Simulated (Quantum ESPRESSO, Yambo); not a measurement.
# A GW chain in Yambo: BP (honeycomb monolayer), part 2 of 2

How does a plane-wave GW calculation on BP (honeycomb monolayer) run from the first input to the gap?

Quantum ESPRESSO 7.5 and Yambo 5.3.0; PBE and many-body steps on it, plane waves. Known limits of the many-body steps: not at the basis limit.

So far. Step 3 (Bands along the symmetry lines): The gap is 0.899 eV, as in the run before at this level. Step 4 (Empty states on the mesh, 9×9×1 mesh, 62 bands): On this mesh the gap is 0.899 eV.

## Step 5: Conversion and set-up

This step: Yambo 5.3.0; conversion and set-up on PBE, plane waves, norm-conserving pseudopotentials.

The states are converted to the many-body program's format and the q mesh is built.

The run is started by

```
$ (cd o/x.save; p2y > p2y.log; mv SAVE ../..); yambo > setup.log
```

The log of the run:

```text
 Yambo, version 5.3.0

 [02] CORE Variables Setup
 =========================

  [02.01] Unit cells
  ==================

  Cell kind             :  HCP
  Atoms in the cell     :  B  P
  number of B  atoms    :  1
  number of P  atoms    :  1

  List of atomic masses
  Mass of B     :  10.81000
  Mass of P     :  30.97400

  List of atomic coordinates    : [cc]
  B1       : -0.30358E-09   3.5055       13.228      order 1
  P1       :   3.03583   1.75274  13.22808  order 2

  Alat factors          :   6.07166   5.25821  26.45617 [a.u.]
  Direct lattice volume :  844.6423 [a.u.]
  Direct lattice vectors:  A[ 1 ]  A[ 2 ]  A[ 3 ]
   A[ 1 ]:  1.000000 -0.000000  0.000000  [iru]
   6.071663 -0.000000  0.000000  [cc]
   A[ 2 ]: -0.500000  1.000000  0.000000  [iru]
  -3.035831  5.258214  0.000000  [cc]
   A[ 3 ]:  0.000000  0.000000  1.000000  [iru]
    0.00000   0.00000  26.45617  [cc]

  Recip. lattice volume :  0.293675 [a.u.]
  Recip. lattice vectors:  B[ 1 ]  B[ 2 ]  B[ 3 ]
   B[ 1 ]:  1.000000  0.500000  0.000000  [iku]
   1.034838  0.597464 -0.000000  [cc]
   B[ 2 ]:  0.000000  1.000000  0.000000  [iku]
   0.000000  1.194928 -0.000000  [cc]
   B[ 3 ]:  0.000000  0.000000  1.000000  [iku]
  -0.000000 -0.000000  0.237494  [cc]

  [02.02] Symmetries
  ==================

  Inversion symmetry    : yes
  Spatial inversion     : no
  Inversion index       :  13
  K-space Time-reversal : yes
  Magnetic symmetries   : no
  Time-reversal derived K-space symmetries:  13  24
  Group table correct   : yes
  Symmetries units      :  [cc]

   [S  1]:   1.0000       0.0000       0.0000     -0.65243E-17   1.0000       0.0000       0.0000       0.0000       1.0000
   [S  2]:  -1.0000       0.0000       0.0000      0.65243E-17   1.0000       0.0000       0.0000       0.0000      -1.0000
   [S  3]: -0.500000  0.866025  0.000000 -0.866025 -0.500000  0.000000  0.000000  0.000000  1.000000
[...]
[S  9]: -0.500000 -0.866025  0.000000  0.866025 -0.500000  0.000000  0.000000  0.000000 -1.000000
   [S 10]: -0.500000  0.866025  0.000000 -0.866025 -0.500000  0.000000  0.000000  0.000000 -1.000000
     [... 12 further rows ...]
   [S*23]: -0.500000 -0.866025 -0.000000 -0.866025  0.500000 -0.000000 -0.000000 -0.000000 -1.000000
   [S*24]: -0.500000  0.866025 -0.000000  0.866025  0.500000 -0.000000 -0.000000 -0.000000 -1.000000

  [02.03] Reciprocal space
  ========================

  nG shells         :  3110
  nG charge         :   63979
  nG WFs            :  10039
  nC WFs            :   8046
  G-vecs. in first 80 shells:  [ Number ]
     1    3    5    7    9   11   17   29   41
    53   55   67   69   81   93   95  107  113
   125  137  139  151  163  175  177  189  195
[...]
787   799   801   825   837   849   861   873
  ...
  Shell energy in first 80 shells:  [ mHa ]
[...]
WF components:   7899
  K [ 2]         [rlu]:  0.000000  0.111111  0.000000
         WF components:   7938
  K [ 3]         [rlu]:  0.000000  0.222222  0.000000
         WF components:   7980
[...]
K [ 8]         [rlu]:  0.111111  0.333333  0.000000
[...]
K [ 9]         [rlu]:  0.111111  0.444444  0.000000
[...]
K [10]         [rlu]:  0.222222  0.222222  0.000000
[...]
K [11]         [rlu]:  0.222222  0.333333  0.000000
         WF components:   8013
  K [12]         [rlu]:  0.333333  0.333333  0.000000
         WF components:   8046

  [02.05] Energies & Occupations
  ==============================

  [X] === General ===
  [X] Electronic Temperature                        :  0.000000  0.000000 [eV K]
  [X] Bosonic    Temperature                        :  0.000000  0.000000 [eV K]
  [X] Finite Temperature mode                       : no
  [X] El. density                                   :  0.63917E+23 [cm-3]
  [X] Fermi Level                                   : -2.490658 [eV]

  [X] === Gaps and Widths ===
  [X] Conduction Band Min                           :  0.898579 [eV]
  [X] Valence Band Max                              :  0.000000 [eV]
  [X] Filled Bands                                  :   4
  [X] Empty Bands                                   :    5   62
  [X] Direct Gap                                    :  0.898579 [eV]
  [X] Direct Gap localized at k                     :  12
  [X] Indirect Gap                                  :  0.898579 [eV]
  [X] Indirect Gap between kpts                     :  12  12
  [X] Last valence band width                       :  2.750290 [eV]
  [X] 1st conduction band width                     :  3.404666 [eV]

  E @ K [ 1]:  [eV]
  -13.68553  -4.13792  -1.66563  -1.66563   3.75799   4.65617   4.65617   5.07502
  occ @ K [ 1]
[...]
E @ K [ 2]:  [eV]
[...]
occ @ K [ 2]
[...]
E @ K [ 3]:  [eV]
[...]
occ @ K [ 3]
[...]
E @ K [ 8]:  [eV]
[...]
occ @ K [ 8]
[...]
E @ K [ 9]:  [eV]
[...]
occ @ K [ 9]
[...]
E @ K [10]:  [eV]
[...]
occ @ K [10]
[...]
E @ K [11]:  [eV]
[...]
occ @ K [11]
[...]
E @ K [12]:  [eV]
  -10.26454  -7.90816  -6.26479   0.00000   0.89858   6.39671   7.27234   8.46025
  occ @ K [12]
   2.000000  2.000000  2.000000  2.000000  0.000000  0.000000  0.000000  0.000000

 [03] Transferred momenta grid and indexing
 ==========================================

 IBZ Q-points                                      :  12
 BZ  Q-points                                      :   81

 K/Q-points units:
 rlu = crystal or reduced units; cc = cartesian coordinates; iku = interal k-units

 Q [ 1]         [rlu]:  0.000000  0.000000  0.000000
 Q [ 2]         [rlu]: -0.83707E-18  0.11111       0.0000
 Q [ 3]         [rlu]: -0.16741E-17  0.22222       0.0000
[...]
Q [ 8]         [rlu]:  0.111111  0.333333  0.000000
 Q [ 9]         [rlu]:  0.111111  0.444444  0.000000
 Q [10]         [rlu]:  0.222222  0.222222  0.000000
 Q [11]         [rlu]:  0.222222  0.333333  0.000000
 Q [12]         [rlu]:  0.333333  0.333333  0.000000

  [03.01] X indexes
  =================

   [03.01.01] Sigma indexes
   ========================

 [06] Game Over & Game summary
```

Hardware: 1 MPI rank of Arm Neoverse V1, shared host.

## Step 6: Screening and self-energy, 9×9×1 mesh, 62 bands, screening to 129.3 eV

Now the one-shot GW correction: screening in the RPA, then the self-energy of the levels asked for.

This step: G0W0 on PBE, plane waves, norm-conserving pseudopotentials.

gw1.in reads:

```
HF_and_locXC
gw0
dyson
ppa
em1d
rim_cut
rim_w
RandQpts= 3000000
RandGvec= 100 RL
CUTGeo= "slab z"
RandGvecW= 9 RL
EXXRLvcs= 68 Ry
VXCRLvcs= 272 Ry
Chimod= "HARTREE"
% BndsRnXp
 1 | 62 |
%
NGsBlkXp= 9.5 Ry
% LongDrXp
 1 | 1 | 0 |
%
% GbndRnge
 1 | 62 |
%
DysSolver= "n"
ExtendOut
PPAPntXp= 27.21138 eV
% QPkrange
 1 | 12 | 3 | 7 |
%
```

The run is started by

```
$ OMP_NUM_THREADS=1 mpirun -n 4 yambo -F gw1.in -J gw1 -C gw1 > gw1.log
```

The log of the run:

```text
 Yambo, version 5.3.0

 [02] CORE Variables Setup
 =========================

  [... cell, symmetries and grids as in the set-up ...]

  [02.05] Energies & Occupations
  ==============================

  [X] === General ===
  [X] Electronic Temperature                        :  0.000000  0.000000 [eV K]
  [X] Bosonic    Temperature                        :  0.000000  0.000000 [eV K]
  [X] Finite Temperature mode                       : no
  [X] El. density                                   :  0.63917E+23 [cm-3]
  [X] Fermi Level                                   : -2.490658 [eV]

  [X] === Gaps and Widths ===
  [X] Conduction Band Min                           :  0.898579 [eV]
  [X] Valence Band Max                              :  0.000000 [eV]
  [X] Filled Bands                                  :   4
  [X] Empty Bands                                   :    5   62
  [X] Direct Gap                                    :  0.898579 [eV]
  [X] Direct Gap localized at k                     :  12
  [X] Indirect Gap                                  :  0.898579 [eV]
  [X] Indirect Gap between kpts                     :  12  12
  [X] Last valence band width                       :  2.750290 [eV]
  [X] 1st conduction band width                     :  3.404666 [eV]

 [03] Transferred momenta grid and indexing
 ==========================================

 IBZ Q-points                                      :  12
 BZ  Q-points                                      :   81

 K/Q-points units:
 rlu = crystal or reduced units; cc = cartesian coordinates; iku = interal k-units

 Q [ 1]         [rlu]:  0.000000  0.000000  0.000000
 Q [ 2]         [rlu]: -0.83707E-18  0.11111       0.0000
 Q [ 3]         [rlu]: -0.16741E-17  0.22222       0.0000
 Q [ 4]         [rlu]: -0.25112E-17  0.33333       0.0000
 Q [ 5]         [rlu]: -0.33483E-17  0.44444       0.0000
 Q [ 6]         [rlu]:  0.111111  0.111111  0.000000
 Q [ 7]         [rlu]:  0.111111  0.222222  0.000000
 Q [ 8]         [rlu]:  0.111111  0.333333  0.000000
 Q [ 9]         [rlu]:  0.111111  0.444444  0.000000
 Q [10]         [rlu]:  0.222222  0.222222  0.000000
 Q [11]         [rlu]:  0.222222  0.333333  0.000000
 Q [12]         [rlu]:  0.333333  0.333333  0.000000

 [04] Coloumb potential Random Integration (RIM)
 ===============================================

 Performing RIM of v_slab

  [04.01] RIM initialization
  ==========================

  * Diagonal components only detected *

  8 x (sBL volume)        :  0.029005 [a.u.]
  sBZ random points       :  3000000
  Points outside the sBZ  :  24001124
  RL volume               :  0.293675 [a.u.]
  Integrated volume       :  0.293661 [a.u.]

  [04.02] RIM integrals
  =====================

  Gamma point sphere radius             :  0.031175 [a.u.]
  Points outside the sphere             :  2398760
  [Int_sBZ(q=0) 1/q^2]*(Vol_sBZ)^(-1/3) =:  7.241920
                                 should be <:  7.795600

  Summary of Coulomb integrals for non-metallic bands |Q|[au] RIM/Bare

  Q [1] 0.100000E-4 0.928975 * Q [2] 0.132770 0.899215
  Q [6] 0.229964 0.987877 * Q [3] 0.265539 0.999049
  Q [7] 0.351276 1.008890 * Q [4] 0.398309 1.009723
  Q [10] 0.459928 1.009142 * Q [8] 0.478708 1.008838
  Q [5] 0.531079 1.007832 * Q [11] 0.578730 1.006894
  Q [9] 0.608427 1.006371 * Q [12] 0.689892 1.005094
  Non-periodic chartesian directions : none
  Optical renormalization            :  26.45617 [au]
  Polarizability dimension           : length

 [05] Coloumb potential CutOffslab
 =================================

 Cut directionsZ
 Slab Cutoff:Z
 Symmetry test passed : yes

 [06] Dipoles
 ============

  [06.01] Setup: observables and procedures
  =========================================

 [07] Dynamic Dielectric Matrix (PPA)
 ====================================

 [WR./gw1//ndb.pp]---------------------------------------------------------------
  Brillouin Zone Q/K grids (IBZ/BZ)                :   12   81   12   81
  RL vectors                                       :  10053 [WF]
  Coulomb cutoff potential                         : slab z
  Electronic Temperature                           :  0.000000 [K]
  Bosonic    Temperature                           :  0.000000 [K]
  PPA    diel. fun.  energies                      : Perdew, Burke & Ernzerhof(X)+Perdew, Burke & Ernzerhof(C)
  wavefunctions                                    : Perdew, Burke & Ernzerhof(X)+Perdew, Burke & Ernzerhof(C)
  Global Gauge                                     : length
  X matrix size                                    :   441
  X band range                                     :    1   62
  X e/h energy range                               : -1.000000 -1.000000 [eV]
  X Time ordering                                  : R
  X Hxc Kernel                                     : HARTREE
  X Drude frequency                                :  0.000000  0.000000
  X poles                                          :  100.0000 [o/o]
  RL vectors in the sum                            :  10053
  [r,Vnl] included                                 : yes
  Field direction                                  :  0.707107E-5  0.707107E-5   0.00000
  BZ energy Double Grid                            : no
  BZ energy DbGd points                            : 0
  BZ Q point size factor                           : -1.000000
  X Optical Averaged directions                    : none

 [08] Local Exchange-Correlation + Non-Local Fock
 ================================================

 [VXC] Plane waves :   63979
 [EXS] Plane waves :   7923

 QP @ state[ 1 ] K range:   1  12
 QP @ state[ 1 ] b range:   3   7

 [xc] Functional : Perdew, Burke & Ernzerhof(X)+Perdew, Burke & Ernzerhof(C)
 [xc] LIBXC used to calculate xc functional
  PP Number of Atomic Species                      :  2
  NLCC RL compoments                               :   63979
  PP Number of Atomic Species                      :  2
  NLCC RL compoments                               :   63979

 [xc] E_xc :  -2.750801 [Ha]
      E_xc :  -5.501601 [Ry]

  Local XC kind (lXC) : Perdew, Burke & Ernzerhof(X)+Perdew, Burke & Ernzerhof(C)
  Non-Local XC kind (nlXC) : Hartree-Fock

  Corrections @ K [1] :  [eV]
 <3|nlXC|3> = -16.22393 -0.54486E-17 <3|lXC|3> = -13.53972  0.20723E-29
 <4|nlXC|4> = -16.22393 -0.40484E-17 <4|lXC|4> = -13.53972 -0.37763E-15
 <5|nlXC|5> = -1.494035 -0.16856E-18 <5|lXC|5> = -4.000664 -0.47204E-16
 <6|nlXC|6> = -6.554469 -0.37982E-17 <6|lXC|6> = -11.86842 -0.18882E-15
 <7|nlXC|7> = -6.554468  0.47142E-18 <7|lXC|7> = -11.86842 -0.18882E-15

  Corrections @ K [2] :  [eV]
 <3|nlXC|3> = -16.32954  0.45219E-17 <3|lXC|3> = -13.30938 -0.94408E-16
 <4|nlXC|4> = -16.20744 -0.12501E-17 <4|lXC|4> = -13.41389 -0.18882E-15
 <5|nlXC|5> = -2.138225  0.37393E-18 <5|lXC|5> = -5.022499 -0.94408E-16
 <6|nlXC|6> = -5.723170  0.22124E-17 <6|lXC|6> = -10.53718  0.28323E-15
 <7|nlXC|7> = -0.422092  0.16718E-18 <7|lXC|7> = -2.017400 -0.47204E-16

  Corrections @ K [3] :  [eV]
[...]
Corrections @ K [4] :  [eV]
[...]
Corrections @ K [5] :  [eV]
[...]
[... 6 further k-points ...]
  Corrections @ K [12] :  [eV]
 <3|nlXC|3> = -16.44277 -0.70052E-17 <3|lXC|3> = -12.01360  0.94408E-16
 <4|nlXC|4> = -11.79139 -0.87063E-17 <4|lXC|4> = -10.93850  0.18882E-15
 <5|nlXC|5> = -7.386366 -0.31134E-17 <5|lXC|5> = -10.58342  0.28323E-15
 <6|nlXC|6> = -3.308467  0.10948E-17 <6|lXC|6> = -7.644568  0.35403E-16
 <7|nlXC|7> = -4.993594  0.38090E-19 <7|lXC|7> = -10.95066 -0.37763E-15

  [08.01] Hartree-Fock occupations report
  =======================================

  [Hartree-Fock] === General ===
  [Hartree-Fock] Electronic Temperature             :  0.000000  0.000000 [eV K]
  [Hartree-Fock] Bosonic    Temperature             :  0.000000  0.000000 [eV K]
  [Hartree-Fock] Finite Temperature mode            : no
  [Hartree-Fock] El. density                        :  0.63917E+23 [cm-3]
  [Hartree-Fock] Fermi Level                        : -2.490658 [eV]

  [Hartree-Fock] === Gaps and Widths ===
  [Hartree-Fock] Conduction Band Min                :  4.095631 [eV]
  [Hartree-Fock] Valence Band Max                   : -0.852893 [eV]
  [Hartree-Fock] Filled Bands                       :   4
  [Hartree-Fock] Empty Bands                        :    5   62
  [Hartree-Fock] Direct Gap                         :  4.948524 [eV]
  [Hartree-Fock] Direct Gap localized at k          :  12
  [Hartree-Fock] Indirect Gap                       :  4.948524 [eV]
  [Hartree-Fock] Indirect Gap between kpts          :  12  12
  [Hartree-Fock] Last valence band width            :  4.902636 [eV]
  [Hartree-Fock] 1st conduction band width          :  5.353926 [eV]

 [09] Dyson equation: Newton solver
 ==================================

  [09.01] RIM-W interpolation
  ===========================

  [WARNING] RIM-W works only for 2D semiconductors with slab cutoff
  Found compatible q grid: 2D
  q_min[ 1 ]:  0.11111      0.97855E-12   0.0000     [rlu]
   0.111111  0.055556  0.000000 [iku]
  q_min[ 2 ]:  0.83707E-18  0.11111       0.0000     [rlu]
   0.83707E-18  0.11111       0.0000     [iku]
  G-vectors :   9
  G-vectors loaded:   61
  Number of interpolated frequencies:  2

  Evaluating coefficients q = 0
  Evaluating coefficients q = 0

  [09.02] RIM-W integrals
  =======================

  8 x (sBL volume)        :  0.029005 [a.u.]
  sBZ random points       :  3000000
  Points outside the sBZ  :  24001124
  RL volume               :  0.293675 [a.u.]
  Integrated volume       :  0.293661 [a.u.]

  [09.03] RIM integrals
  =====================

  Comparison between head Wc = W - v averages: < Wc > [au] RIM-W/RIM

   < -Wc [Q = 1] > 0.282566E-1 0.453913E-4 * < -Wc [Q = 2] > 0.004781 0.004660
   < -Wc [Q = 3] > 0.946237E-3 0.927701E-3 * < -Wc [Q = 4] > 0.323344E-3 0.319610E-3
   < -Wc [Q = 5] > 0.145383E-3 0.144287E-3 * < -Wc [Q = 6] > 0.001358 0.001324
   < -Wc [Q = 7] > 0.452195E-3 0.445747E-3 * < -Wc [Q = 8] > 0.194334E-3 0.192674E-3
   < -Wc [Q = 9] > 0.988821E-4 0.983263E-4 * < -Wc [Q = 10] > 0.216384E-3 0.214335E-3
   < -Wc [Q = 11] > 0.114120E-3 0.113450E-3 * < -Wc [Q = 12] > 0.691540E-4 0.688743E-4

  Comparison between head Wc = W - v averages: < Wc > [au] RIM-W/RIM

   < -Wc [G = 1,G`=0] > 0.282566E-1 0.453913E-4 * < -Wc [G = 2,G`=0] >-0.001299 0.000000
   < -Wc [G = 3,G`=0] >-0.001299 0.000000 * < -Wc [G = 4,G`=0] > 0.731193E-4  0.00000
   < -Wc [G = 5,G`=0] > 0.731193E-4  0.00000 * < -Wc [G = 6,G`=0] >-0.279773E-4  0.00000
   < -Wc [G = 7,G`=0] >-0.279773E-4  0.00000 * < -Wc [G = 8,G`=0] >-0.357430E-5  0.00000
   < -Wc [G = 9,G`=0] >-0.357430E-5  0.00000

 [10] G0W0 (W PPA)
 =================

 [  GW  ] Bands range     :    1   62
 [GW/PPA] G damping       :  0.100000 [eV]

 QP @ state[ 1 ] K range:   1  12
 QP @ state[ 1 ] b range:   3   7

  Sc/G bands                                       :    1   62
  Sc/G damping                                     :  0.100000 ev
  Sc bands terminator                              : no
  Sx RL components                                 :   7923

  QP @ state[ 1 ] K range                          :   1  12
  QP @ state[ 1 ] b range                          :   3   7
  GF energies kind                                 : Perdew, Burke & Ernzerhof(X)+Perdew, Burke & Ernzerhof(C)
  GF WF`s kind                                     : Perdew, Burke & Ernzerhof(X)+Perdew, Burke & Ernzerhof(C)
  Xs energies kind                                 : Perdew, Burke & Ernzerhof(X)+Perdew, Burke & Ernzerhof(C)
  Xs WF`s kind                                     : Perdew, Burke & Ernzerhof(X)+Perdew, Burke & Ernzerhof(C)

 [14] Game Over & Game summary
```

This step gave:

```yaml
g0w0_gap_on_the_mesh: 1.934 eV
starting_gap_on_the_mesh: 0.8986 eV
k_of_the_valence_top: 0.3333, 0.3333, 0
k_of_the_conduction_bottom: 0.3333, 0.3333, 0
least_direct_g0w0_gap_on_the_computed_points: 1.934 eV
z_at_the_valence_top: 0.7195
z_at_the_conduction_bottom: 0.7201
```

The gap on the mesh goes from 0.90 eV to 1.93 eV, a correction of +1.04 eV.

Limits: finite bands, cutoff and mesh. v1 is the top filled band, c1 the lowest empty one. Levels before and after the correction, in eV, zero at the valence-band top of each column:

```csv
,conduction bottom,valence top
Kohn-Sham,0.90,0.00
G0W0,1.93,0.00
```

```csv
,level,energy (eV)
Kohn-Sham,(0.333 0.333 0) v2,-6.265
Kohn-Sham,(0.333 0.333 0) v1,0.000
Kohn-Sham,(0.333 0.333 0) c1,0.899
Kohn-Sham,(0.333 0.333 0) c2,6.397
Kohn-Sham,(0.333 0.333 0) c3,7.272
G0W0,(0.333 0.333 0) v2,-6.443
G0W0,(0.333 0.333 0) v1,0.000
G0W0,(0.333 0.333 0) c1,1.934
G0W0,(0.333 0.333 0) c2,7.317
G0W0,(0.333 0.333 0) c3,8.678
```

## Step 7: Where the time went

Times are wall times on the hardware named with each run, good to a factor of about two.

```csv
step,time,memory (GiB)
ground state,6.8 s,0.33
bands along the symmetry lines,4.4 s,0.25
empty states on the mesh,11 s,0.41
```

## Step 8: What came out

```json
{"PBE gap": "0.90 eV, direct", "G0W0 gap on the mesh": "1.93 eV", "GW settings": "9×9×1 mesh, 62 bands, screening to 129.3 eV, Godby-Needs plasmon pole", "known limits": "not at the basis limit"}
```

In words: G0W0 moves the gap on the mesh from 0.90 eV to 1.93 eV (+1.04 eV), with Z of 0.72 and 0.72 at the edges. The dearest step here is «screening and self-energy». Bands and cutoff are finite, so the gap is not at the basis limit. The miss can reach some tenths of an eV and take either sign; the mesh is an error of its own.

[Paths, hosts, dates, memory and timing lines, banners, echoed tables and standing remarks are left out of the program output.]

[Logs are printed without paths, hosts, clocks, repeated set-up lines and the standing remarks that a program may print on its own settings, such as how far it seeks lower states.]

[Runs of the session that timed out or met a known fault of the program may be left out.]

[Hosts, paths, dates, database ids (printed as entryN), source tags and the programs' standing remarks are cut or masked in the printed files.]
